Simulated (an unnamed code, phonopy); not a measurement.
# Sr2C (hypothetical): pressure against volume, fitted and tested on a withheld row

System: Sr2C (hypothetical), 2 Sr and 1 C in the cell, space group Fm-3m. From the study “Grüneisen parameters and expansion of Sr2C (hypothetical, Fm-3m)”.

Method: DFT PBEsol, scalar-relativistic, plane waves, PAW (unnamed code). Settings shared by all rows: cutoff 420 eV. Imaginary modes appear at V/V0 = 0.97, 0.985, 1, 1.015, 1.03 and 1.05, so too few stable volumes remain for a free-energy fit. In a metal soft modes also hang on the k-mesh and the smearing, which were not converged here.

The table, with one value held back:

| volume (Å³/atom) | pressure (GPa) |
| --- | --- |
| 23.4 | 1.226 |
| 23.762 | 0.586 |
| 24.124 | ? |
| 24.486 | -0.539 |
| 24.848 | -1.035 |
| 25.33 | -1.643 |

Q: Fit the rows given and predict the pressure at volume = 24.124 Å³/atom.

**Law.** The bulk modulus is B = −dP/d ln V, and it changes with volume, so the pressure is fitted as a parabola in u = ln(V/24.486). In symbols, P = c0 + c1 u + c2 u², with pressure in GPa.

**Fit.** Least squares on 5 rows gives c0 = -0.53893, c1 = -35.2271 and c2 = 79.8163.

| volume (Å³/atom) | u | computed | fit | computed − fit |
| --- | --- | --- | --- | --- |
| 23.4 | -0.045366 | 1.226 | 1.2234 | 0.0026 |
| 23.762 | -0.030014 | 0.586 | 0.5903 | -0.0043 |
| 24.486 | 0 | -0.539 | -0.5389 | -0.0001 |
| 24.848 | 0.014676 | -1.035 | -1.0387 | 0.0037 |
| 25.33 | 0.033888 | -1.643 | -1.6410 | -0.0020 |

At V = 24.486, where u = 0, the slope gives B = −dP/d ln V = 35.2 GPa. The fit crosses zero pressure at u = -0.0148, V = 24.13 Å³/atom.

**Prediction.** At volume = 24.124 Å³/atom, u = -0.014894, so the law predicts 0.0035 GPa. The computed value is -0.001 GPa, 0.0045 below the prediction. The row lies between fitted rows, so this is an interpolation. The miss is 1.5 times the rms residual of the fit, 0.0029.

Wall times in the study that this comes from, which may hold more runs than are used here (unnamed code, PBEsol, Sr2C, 3 atoms, cutoff 420 eV), all on 4 threads of Intel Xeon Platinum 8375C at 2.90GHz (Ice Lake), shared host:

| run | k-mesh | q-mesh | runs | wall time |
| --- | --- | --- | --- | --- |
| SCF | 4×4×4 | – | 1 | 0.38 s |
| cell relaxation | 10×10×10 | – | 1 | 6.6 s |
| cell relaxation | 12×12×12 | – | 2 | 2.2 to 4 s each |
| DFPT phonons | 12×12×12 | 4×4×4 | 6 | 4.2 to 4.5 min each |
| SCF | 12×12×12 | – | 5 | 0.94 to 1 s each |

[Hosts, paths, dates, database ids (printed as entryN), source tags and the programs' standing remarks are cut or masked in the printed files.]

[A step with changed settings may run another functional than the one named; its input shows which.]
